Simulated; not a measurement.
# AlPtW in the AlB2 type: Migdal–Eliashberg transition temperature

Wanted: λ, ω_log and Tc of AlPtW in the AlB2 type. The cell shown first is a relaxed one, from steps not shown here.

Method: DFT PBE, scalar-relativistic, plane waves, PAW; PAW set soft_1.

The structure was built from a prototype and need not be the compound's stable phase.

### Step 1. The cell after earlier relaxation steps

Symmetry: P-6m2, No. 187, hexagonal system. The conventional cell has a = 4.381 Å, b = 4.381 Å, c = 2.762 Å, α = 90.00°, β = 90.00°, γ = 120.00°. Nearest to W lie 2 W at 2.76 Å and 6 Pt at 2.88 Å and 6 Al at 2.88 Å. Nearest to Al lie 3 Pt at 2.53 Å and 2 Al at 2.76 Å and 6 W at 2.88 Å. Pt has 3 Al at 2.53 Å and 2 Pt at 2.76 Å and 6 W at 2.88 Å nearest. Farther neighbours are not listed.

### Step 2. Electron–phonon run: q 3×3×3, k 6×6×9, scattering 8×8×12

The run that gives the couplings also evaluates McMillan's and Allen and Dynes's formulas and, where asked, the Eliashberg equations, over a range of μ*.

The input, input.yaml:

```yaml
crystal:
  lattice:
    - [4.3805296087, -3.3842e-06, 0.0]
    - [-2.1902618736, 3.7936516153, 0.0]
    - [0.0, 0.0, 2.7617587547]
  atoms:
    - { symbol: W, position: [0.0, 0.0, 0.0] }
    - { symbol: Al, position: [0.3333333333, 0.6666666667, 0.5] }
    - { symbol: Pt, position: [0.6666666667, 0.3333333333, 0.5] }
kpoints:
  mp_grid: { grid: [6, 6, 9] }
hamiltonian:
  xc: pbe
  pseudopotentials: { kind: paw, paw: { folder: soft_1 } }
scf:
  occupations: { method: methfessel_paxton, width: 0.2 }
output:
  eigenvalues: true
phonons:
  method: dfpt
  qmesh: [3, 3, 3]
  temperatures: { t_max: 1000, t_step: 50 }
  qpath:
    path:
      - [[0.0, 0.0, 0.0], [0.5, 0.0, 0.0], [0.33333333, 0.33333333, 0.0], [0.0, 0.0, 0.0], [0.0, 0.0, 0.5], [0.5, 0.0, 0.5], [0.33333333, 0.33333333, 0.5], [0.0, 0.0, 0.5]]
      - [[0.5, 0.0, 0.5], [0.5, 0.0, 0.0]]
      - [[0.33333333, 0.33333333, 0.5], [0.33333333, 0.33333333, 0.0]]
    npoints: 10
  electrical_resistivity:
    mesh: [8, 8, 12]
    temperatures: [20.0, 50.0, 77.0, 100.0, 150.0, 200.0, 300.0, 400.0, 600.0, 800.0]
  superconductivity: { mesh: [8, 8, 12] }
```

Run with:

```console
dft run input.yaml --threads 4 --pin off --max-ram 12288MiB --backend cpu --events-out ev --progress --plain --runs-dir out
```

Numbers of over 12 decimals in the logs are rounded to 6 here.

The log of the run:

```text
Engine: dft, x86_64-unknown-linux-gnu
Pseudopotentials: kind: paw
Pseudopotential: W, paw, valence charge 14, recommended cutoff 420 eV (normal), soft_1/W.paw
Pseudopotential: Al, paw, valence charge 3, recommended cutoff 420 eV (normal), soft_1/Al.paw
Pseudopotential: Pt, paw, valence charge 18, recommended cutoff 420 eV (normal), soft_1/Pt.paw
Functional definition: PBE
  parameter kappa = 0.804
  parameter beta = 0.066725
  exchange = pbe_x(kappa = kappa, mu = beta*pi^2/3)
  correlation = pbe_c(beta = beta)
Crystal: 3 atoms, lattice volume = 45.895 Å³
Basis set: ecut = 420 eV, 915 PW (Γ), exchange–correlation on 60×60×40 points (8 copies of the dense FFT grid, shifted against one another)
Bands: 22, of which v1, the nominal top of the filled ones, is band 18 counted from 1 (17 counted from 0)
Symmetry: 12 space group operations
k-points: 35 of 324 (time reversal used)
Non-local potential: W, projectors of the file, l = 0: 3, l = 1: 2, l = 2: 2, l = 3: 1
Non-local potential: Al, projectors of the file, l = 0: 2, l = 1: 2, l = 2: 1
Non-local potential: Pt, projectors of the file, l = 0: 3, l = 1: 2, l = 2: 2, l = 3: 1
PAW form: soft (Blöchl's): semilocal exchange-correlation on the pseudo side does not see the compensation charge
PAW one-centre angular grid: W, 590 points (default); XC on 64 Gauss nodes
PAW one-centre angular grid: Al, 110 points (default); XC on 64 Gauss nodes
PAW one-centre angular grid: Pt, 590 points (default); XC on 64 Gauss nodes
Initial density: superposition of atomic densities (chi_scale 0.1, normalization cell, long waves kept (reshape's long-wave potential 0.00 eV rms))
Initial wavefunctions: pseudopotential atomic-orbital guess
Functional: x = pbe(κ = 0.804, μ = 0.219515), c = pbe(β = 0.066725)
SCF iter   1: F=—  HF=-23450.522250 eV  |F-HF|=—  |Δ(HF+E_count)|=         —  Δρ=1.12e-1  dr2=9.11e0  ethr=3.10e-3  ⟨swp⟩=4.3  Hψ=2903  notcnv=0
preconditioner: auto → none  [metal: Δε(μ)=0.081 eV  Ē_g=6.484 eV  σ=0.200 eV  W_gap=0.33  n_scr=8 (ndim 8)  ℏωp=23.9 eV  f_vac=0.000  D(μ)=2.18/eV (n_scr^D=26)  sad-step TF]
SCF iter   2: F=—  HF=-23449.466427 eV  |F-HF|=—  |Δ(HF+E_count)|=    1.06e0  S|Δr|=    0.00e0  Δρ=6.92e-2  dr2=3.81e0  ethr=3.10e-3  ⟨swp⟩=2.4  Hψ=1518  notcnv=0  defer=3
SCF iter   3: F=—  HF=-23448.768462 eV  |F-HF|=—  |Δ(HF+E_count)|=   6.98e-1  S|Δr|=    0.00e0  Δρ=9.31e-3  dr2=8.09e-2  ethr=3.10e-3  ⟨swp⟩=2.1  Hψ=1276  notcnv=0  defer=3
SCF iter   4: F=—  HF=-23448.757822 eV  |F-HF|=—  |Δ(HF+E_count)|=   1.06e-2  S|Δr|=    0.00e0  Δρ=2.38e-3  dr2=2.37e-3  ethr=2.31e-4  ⟨swp⟩=1.1  Hψ=1054  notcnv=0  defer=3
SCF iter   5: F=—  HF=-23448.756974 eV  |F-HF|=—  |Δ(HF+E_count)|=   8.48e-4  S|Δr|=    0.00e0  Δρ=3.74e-4  dr2=3.26e-5  ethr=6.78e-6  ⟨swp⟩=2.0  Hψ=1189  notcnv=0  defer=3
SCF iter   6: F=—  HF=-23448.756975 eV  |F-HF|=—  |Δ(HF+E_count)|=   6.26e-7  S|Δr|=    0.00e0  Δρ=6.56e-5  dr2=1.83e-6  ethr=9.32e-8  ⟨swp⟩=2.9  Hψ=1379  notcnv=0  defer=3
SCF iter   7: F=—  HF=-23448.756975 eV  |F-HF|=—  |Δ(HF+E_count)|=   8.06e-7  S|Δr|=    0.00e0  Δρ=1.21e-5  dr2=2.09e-8  ethr=5.23e-9  ⟨swp⟩=2.0  Hψ=1079  notcnv=0  defer=3
SCF iter   8: F=—  HF=-23448.756975 eV  |F-HF|=—  |Δ(HF+E_count)|=   1.79e-8  S|Δr|=    0.00e0  Δρ=1.86e-6  dr2=1.45e-9  ethr=5.97e-11  ⟨swp⟩=2.1  Hψ=1195  notcnv=0  defer=3
SCF iter   9: F=—  HF=-23448.756975 eV  |F-HF|=—  |Δ(HF+E_count)|=  2.95e-10  S|Δr|=    0.00e0  Δρ=2.70e-7  dr2=4.93e-11  ethr=4.16e-12  ⟨swp⟩=2.3  Hψ=1263  notcnv=0  defer=3
SCF iter  10: F=-23448.756975 eV  HF=-23448.756975 eV  |F-HF|=1.09e-11  |Δ(HF+E_count)|=    0.00e0  S|Δr|=    0.00e0  Δρ=3.69e-8  dr2=6.41e-13  ethr=1.00e-12  ⟨swp⟩=5.5  Hψ=3191  notcnv=0
the search or the solves at the SCF's close seem to have found levels that the self-consistency loop had missed (the run counts 1). By its estimate they hold under 1e-12 electrons; where the run keeps them, the occupations were computed again with them
SCF 1 converged in 10 iterations: F = -23448.756975 eV  dr2 = 6.41e-13
  greatest PAW one-centre occupation: 1.000 electrons in one spin orbital (limit 2), on the Pt atom at site 2 (counted from 0), in its partial waves of l = 0
phonons: the bands overlap, so this run is a metal and interpolates without the dipole-dipole term. If the crystal is really an insulator or semiconductor, its LO-TO splitting is missing
NSCF: frozen V_eff on 35 k-points
NSCF: frozen V_eff on 100 k-points
DFPT response loops at q = (0, 0, 0) (fractional): preconditioner auto → Kerker (q_TF=auto, 2.608 Å⁻¹) (partly filled bands, converged f_vac=0.000); β = 1.00, the filter's whole step (`scf.mixing.beta` (0.50) is not read by the response loops under this deck's `scf.mixing.preconditioner`; to damp them name `kerker` or `kerker_dos`, under which they read `scf.mixing.beta`, and type it under 1.00, their step now; both keys bind the ground state too); Broyden in place of MSR1
NSCF: frozen V_eff on 360 k-points
DFPT response loops at q = (0, 0, 0.333333) (fractional): mixed as the last ones told, above
NSCF: frozen V_eff on 360 k-points
DFPT response loops at q = (0, 0.333333, 0) (fractional): mixed as the last ones told, above
NSCF: frozen V_eff on 648 k-points
DFPT response loops at q = (0, 0.333333, 0.333333) (fractional): mixed as the last ones told, above
NSCF: frozen V_eff on 360 k-points
DFPT response loops at q = (0.333333, 0.333333, 0) (fractional): mixed as the last ones told, above
NSCF: frozen V_eff on 648 k-points
DFPT response loops at q = (0.333333, 0.333333, 0.333333) (fractional): mixed as the last ones told, above
SCF iter   1: F=—  HF=-23450.522250 eV  |F-HF|=—  |Δ(HF+E_count)|=         —  Δρ=1.12e-1  dr2=9.11e0  ethr=3.10e-3  ⟨swp⟩=4.3  Hψ=2903  notcnv=0
SCF iter   2: F=—  HF=-23449.466427 eV  |F-HF|=—  |Δ(HF+E_count)|=    1.06e0  S|Δr|=    0.00e0  Δρ=6.92e-2  dr2=3.81e0  ethr=3.10e-3  ⟨swp⟩=2.4  Hψ=1518  notcnv=0  defer=3
SCF iter   3: F=—  HF=-23448.768462 eV  |F-HF|=—  |Δ(HF+E_count)|=   6.98e-1  S|Δr|=    0.00e0  Δρ=9.31e-3  dr2=8.09e-2  ethr=3.10e-3  ⟨swp⟩=2.1  Hψ=1276  notcnv=0  defer=3
SCF iter   4: F=—  HF=-23448.757822 eV  |F-HF|=—  |Δ(HF+E_count)|=   1.06e-2  S|Δr|=    0.00e0  Δρ=2.38e-3  dr2=2.37e-3  ethr=2.31e-4  ⟨swp⟩=1.1  Hψ=1054  notcnv=0  defer=3
SCF iter   5: F=—  HF=-23448.756974 eV  |F-HF|=—  |Δ(HF+E_count)|=   8.48e-4  S|Δr|=    0.00e0  Δρ=3.74e-4  dr2=3.26e-5  ethr=6.78e-6  ⟨swp⟩=2.0  Hψ=1189  notcnv=0  defer=3
SCF iter   6: F=—  HF=-23448.756975 eV  |F-HF|=—  |Δ(HF+E_count)|=   6.26e-7  S|Δr|=    0.00e0  Δρ=6.56e-5  dr2=1.83e-6  ethr=9.32e-8  ⟨swp⟩=2.9  Hψ=1379  notcnv=0  defer=3
[...]
150.00      1.5455e1              no      1.7121e1      1.7121e1      1.2125e1        1.6612e1          1.5375e1
    200.00      2.1934e1              no      2.4168e1      2.4168e1      1.7466e1        2.3614e1          2.1851e1
    300.00      3.4746e1              no      3.7884e1      3.7884e1      2.8472e1        3.7656e1          3.4673e1
    400.00      4.7181e1              no      5.0884e1      5.0884e1      3.9775e1        5.1559e1          4.7137e1
    600.00      7.1112e1              no      7.5114e1      7.5114e1      6.3109e1        7.9116e1          7.1165e1
    800.00      9.4343e1              no      9.7875e1      9.7875e1      8.7279e1        1.0672e2          9.4492e1
  mean free path at 20 K (of a tensor a third of its trace): 1258 nm by what each carries, 747 by the Fermi surface alone
  Hall coefficient in a weak field at 20 K (a third of the trace): 1.191e-10 m³/C (how far it moves between the two finest meshes is not known); by each state's relaxation time: 9.989e-11 m³/C; by a constant relaxation time: 3.514e-11 m³/C
  mean free path at 50 K (of a tensor a third of its trace): 48.6 nm by what each carries, 38.4 by the Fermi surface alone
  Hall coefficient in a weak field at 50 K (a third of the trace): 3.169e-11 m³/C (how far it moves between the two finest meshes is not known); by each state's relaxation time: 2.157e-11 m³/C; by a constant relaxation time: 3.530e-11 m³/C
  mean free path at 77 K (of a tensor a third of its trace): 19.2 nm by what each carries, 16.3 by the Fermi surface alone
  Hall coefficient in a weak field at 77 K (a third of the trace): 1.932e-11 m³/C (how far it moves between the two finest meshes is not known); by each state's relaxation time: 1.097e-11 m³/C; by a constant relaxation time: 3.543e-11 m³/C
  mean free path at 100 K (of a tensor a third of its trace): 12.5 nm by what each carries, 10.8 by the Fermi surface alone
  Hall coefficient in a weak field at 100 K (a third of the trace): 1.580e-11 m³/C (how far it moves between the two finest meshes is not known); by each state's relaxation time: 7.997e-12 m³/C; by a constant relaxation time: 3.562e-11 m³/C
  mean free path at 150 K (of a tensor a third of its trace): 7.20 nm by what each carries, 6.29 by the Fermi surface alone
  Hall coefficient in a weak field at 150 K (a third of the trace): 1.226e-11 m³/C (how far it moves between the two finest meshes is not known); by each state's relaxation time: 5.047e-12 m³/C; by a constant relaxation time: 3.584e-11 m³/C
  mean free path at 200 K (of a tensor a third of its trace): 5.09 nm by what each carries, 4.42 by the Fermi surface alone
  Hall coefficient in a weak field at 200 K (a third of the trace): 9.160e-12 m³/C (how far it moves between the two finest meshes is not known); by each state's relaxation time: 2.364e-12 m³/C; by a constant relaxation time: 3.558e-11 m³/C
  mean free path at 300 K (of a tensor a third of its trace): 3.25 nm by what each carries, 2.79 by the Fermi surface alone
  Hall coefficient in a weak field at 300 K (a third of the trace): 1.811e-12 m³/C (how far it moves between the two finest meshes is not known); by each state's relaxation time: -4.245e-12 m³/C; by a constant relaxation time: 3.403e-11 m³/C
  mean free path at 400 K (of a tensor a third of its trace): 2.44 nm by what each carries, 2.05 by the Fermi surface alone
  Hall coefficient in a weak field at 400 K (a third of the trace): -6.087e-12 m³/C (how far it moves between the two finest meshes is not known); by each state's relaxation time: -1.157e-11 m³/C; by a constant relaxation time: 3.193e-11 m³/C
  mean free path at 600 K (of a tensor a third of its trace): 1.68 nm by what each carries, 1.36 by the Fermi surface alone
  Hall coefficient in a weak field at 600 K (a third of the trace): -2.120e-11 m³/C (how far it moves between the two finest meshes is not known); by each state's relaxation time: -2.597e-11 m³/C; by a constant relaxation time: 2.748e-11 m³/C
  mean free path at 800 K (of a tensor a third of its trace): 1.32 nm by what each carries, 1.03 by the Fermi surface alone
  Hall coefficient in a weak field at 800 K (a third of the trace): -3.437e-11 m³/C (how far it moves between the two finest meshes is not known); by each state's relaxation time: -3.872e-11 m³/C; by a constant relaxation time: 2.332e-11 m³/C
  the resistivity times a path that all electrons share, by the Fermi surface of the deck's mesh alone (a third of the trace): 9.730e-16 Ω·m²
  not converged in the mesh (λ; λ_tr; the resistivity at 20 K by 73.08 %; the resistivity at 50 K by 41.38 %; the resistivity at 77 K by 34.18 %; the resistivity at 100 K by 34.03 %; the resistivity at 150 K by 34.84 %; the resistivity at 200 K by 34.60 %; the resistivity at 300 K by 37.66 %; the resistivity at 400 K by 38.20 %; the resistivity at 600 K by 36.35 %; the resistivity at 800 K by 34.35 %): between neighb [...]
  vibrations of 27 cells: unjudged by the run; compare a larger repeat
  the changes of the potential over all sites missed a rigid shift's by 0.00 % (the site terms' by 0.02 %)
  at the force constants' own smearing the fine mesh and the k-points of their solves give squared frequencies that differ by 48.4 % of the larger at the most, at (0.3333, 0.3333, 0)
--- Superconductivity: potentials and phonons of a 3×3×3 supercell ---
           mesh         λ    ħω_log (meV)  μ* declared at (meV)
         8×8×12    0.6056          12.341               15.766
          4×4×6    0.4741          12.142               15.869
  λ by the species' shares of the modes' patterns: W 0.2642, Al 0.0584, Pt 0.2829
  with the Fermi level up to 43.4 meV (the hardest mode) off, states and modes as they are: density of states 1.0750 to 2.0496 /eV of one spin and cell, λ 0.5435 to 1.1604
  transition temperature on the deck's mesh (K), isotropic and anisotropic, restricted to the Fermi surface (FSR) and over the full bandwidth (FBW), and the last with the density of states resolved in a narrower window:
        μ*   McMillan   Allen–Dynes      iso. FSR      iso. FBW    aniso. FSR    aniso. FBW  narrow window
      0.08      4.106         4.250         3.934         3.915         4.344         4.294          4.303
      0.10      3.369         3.475         3.145         3.134         3.557         3.521          3.525
      0.12      2.696         2.774         2.456         2.455         2.863         2.844          2.843
      0.13      2.386         2.452         2.149         2.153         2.551         2.540          2.537
      0.14      2.095         2.150         1.866         1.877         2.262         2.260          2.255
      0.16      1.570         1.608         1.373         1.395         1.751         1.764          1.755
      0.20      0.763         0.779         0.659         0.695         0.980         1.016          1.002
  isotope coefficients −∂ln Tc/∂ln M under μ* = 0.13, the force constants as they are, of the isotropic transitions restricted to the Fermi surface and over the full bandwidth: W 0.169 and 0.167, Al 0.002 and 0.001, Pt 0.213 and 0.212
  gaps at the Fermi level over the full bandwidth under μ* = 0.1, 0.880 K: 0.321 to 0.751 meV
  gaps at the Fermi level over the full bandwidth under μ* = 0.13, 0.635 K: 0.207 to 0.549 meV
  gaps at the Fermi level over the full bandwidth under μ* = 0.16, 0.441 K: 0.123 to 0.388 meV
  not converged in the mesh (λ, the transition temperature): between neighbouring meshes, the two finest first, λ moves by 21.71 % and the anisotropic transition temperature over the full bandwidth at μ* = 0.13 by 63.57 %; converged means that the two finest part by at most 2.00 % and 5.00 %
  vibrations of 27 cells: unjudged by the run; compare a larger repeat
  the changes of the potential over all sites missed a rigid shift's by 0.00 % (the site terms' by 0.02 %)
  at the force constants' own smearing the fine mesh and the k-points of their solves give squared frequencies that differ by 48.4 % of the larger at the most, at (0.3333, 0.3333, 0)
[key lines of the parts left out:]
SCF converged after 10 iterations
Free energy (F): -23448.756975 eV
Fermi energy:    18.625994 eV
```

It took 6.8 min on 4 threads of AMD EPYC 9R14 (Zen 4), shared host; peak memory 5.7 GiB; 26 min of CPU time.

Reading the cycles: dr2 is the Hartree energy of the density residual (eV), the measure of convergence; HF is the Harris–Foulkes estimate of the energy, which meets the free energy F at convergence.

This step gave:

```yaml
volume_per_atom: 15.30 Å³/atom
metallic_on_mesh: yes
gap_on_the_k_mesh: 0 eV
zero_point_energy: 0.09883 eV/cell
share_of_imaginary_modes_in_the_plain_interpolation_between_solved_wavevectors: 0
highest_frequency_solved_or_plainly_interpolated: 350.8 cm⁻¹
debye_temperature_second_moment: 379 K
resistivity_at_300_k: 34.75 μΩ cm, mean of the axes
coupling_constant_lambda: 0.6056
density_of_states_at_the_fermi_level: 1.237 states/eV a spin and cell
log_mean_phonon_energy_omega_log: 12.34 meV
transport_coupling_constant_lambda_tr: 0.7343, 0.7343, 0.6536 (xx, yy, zz)
drude_plasma_energy: 4.707, 4.707, 5.358 eV (xx, yy, zz)
resistivity_times_mean_free_path: 10.84, 10.84, 7.511 × 10⁻¹⁶ Ω m² (xx, yy, zz)
second_moment_phonon_energy_omega: 15.77 meV
```

Transition temperatures:

```csv
μ*,McMillan Tc (K),Allen–Dynes Tc (K),isotropic Fermi-surface Tc (K),isotropic full bandwidth Tc (K),anisotropic Fermi-surface Tc (K),anisotropic full bandwidth Tc (K),anisotropic narrow window Tc (K)
0.08,4.11,4.25,3.93,3.92,4.34,4.29,4.3
0.1,3.37,3.48,3.15,3.13,3.56,3.52,3.53
0.12,2.7,2.77,2.46,2.45,2.86,2.84,2.84
0.13,2.39,2.45,2.15,2.15,2.55,2.54,2.54
0.14,2.09,2.15,1.87,1.88,2.26,2.26,2.25
0.16,1.57,1.61,1.37,1.39,1.75,1.76,1.76
0.2,0.763,0.779,0.659,0.695,0.98,1.02,1
```

(Part 1 of 2 ends here.)

[Logs are printed without paths, hosts, clocks, repeated set-up lines and the standing remarks that a program may print on its own settings, such as how far it seeks lower states.]

[Hosts, paths, dates, database ids (printed as entryN), source tags and the programs' standing remarks are cut or masked in the printed files.]
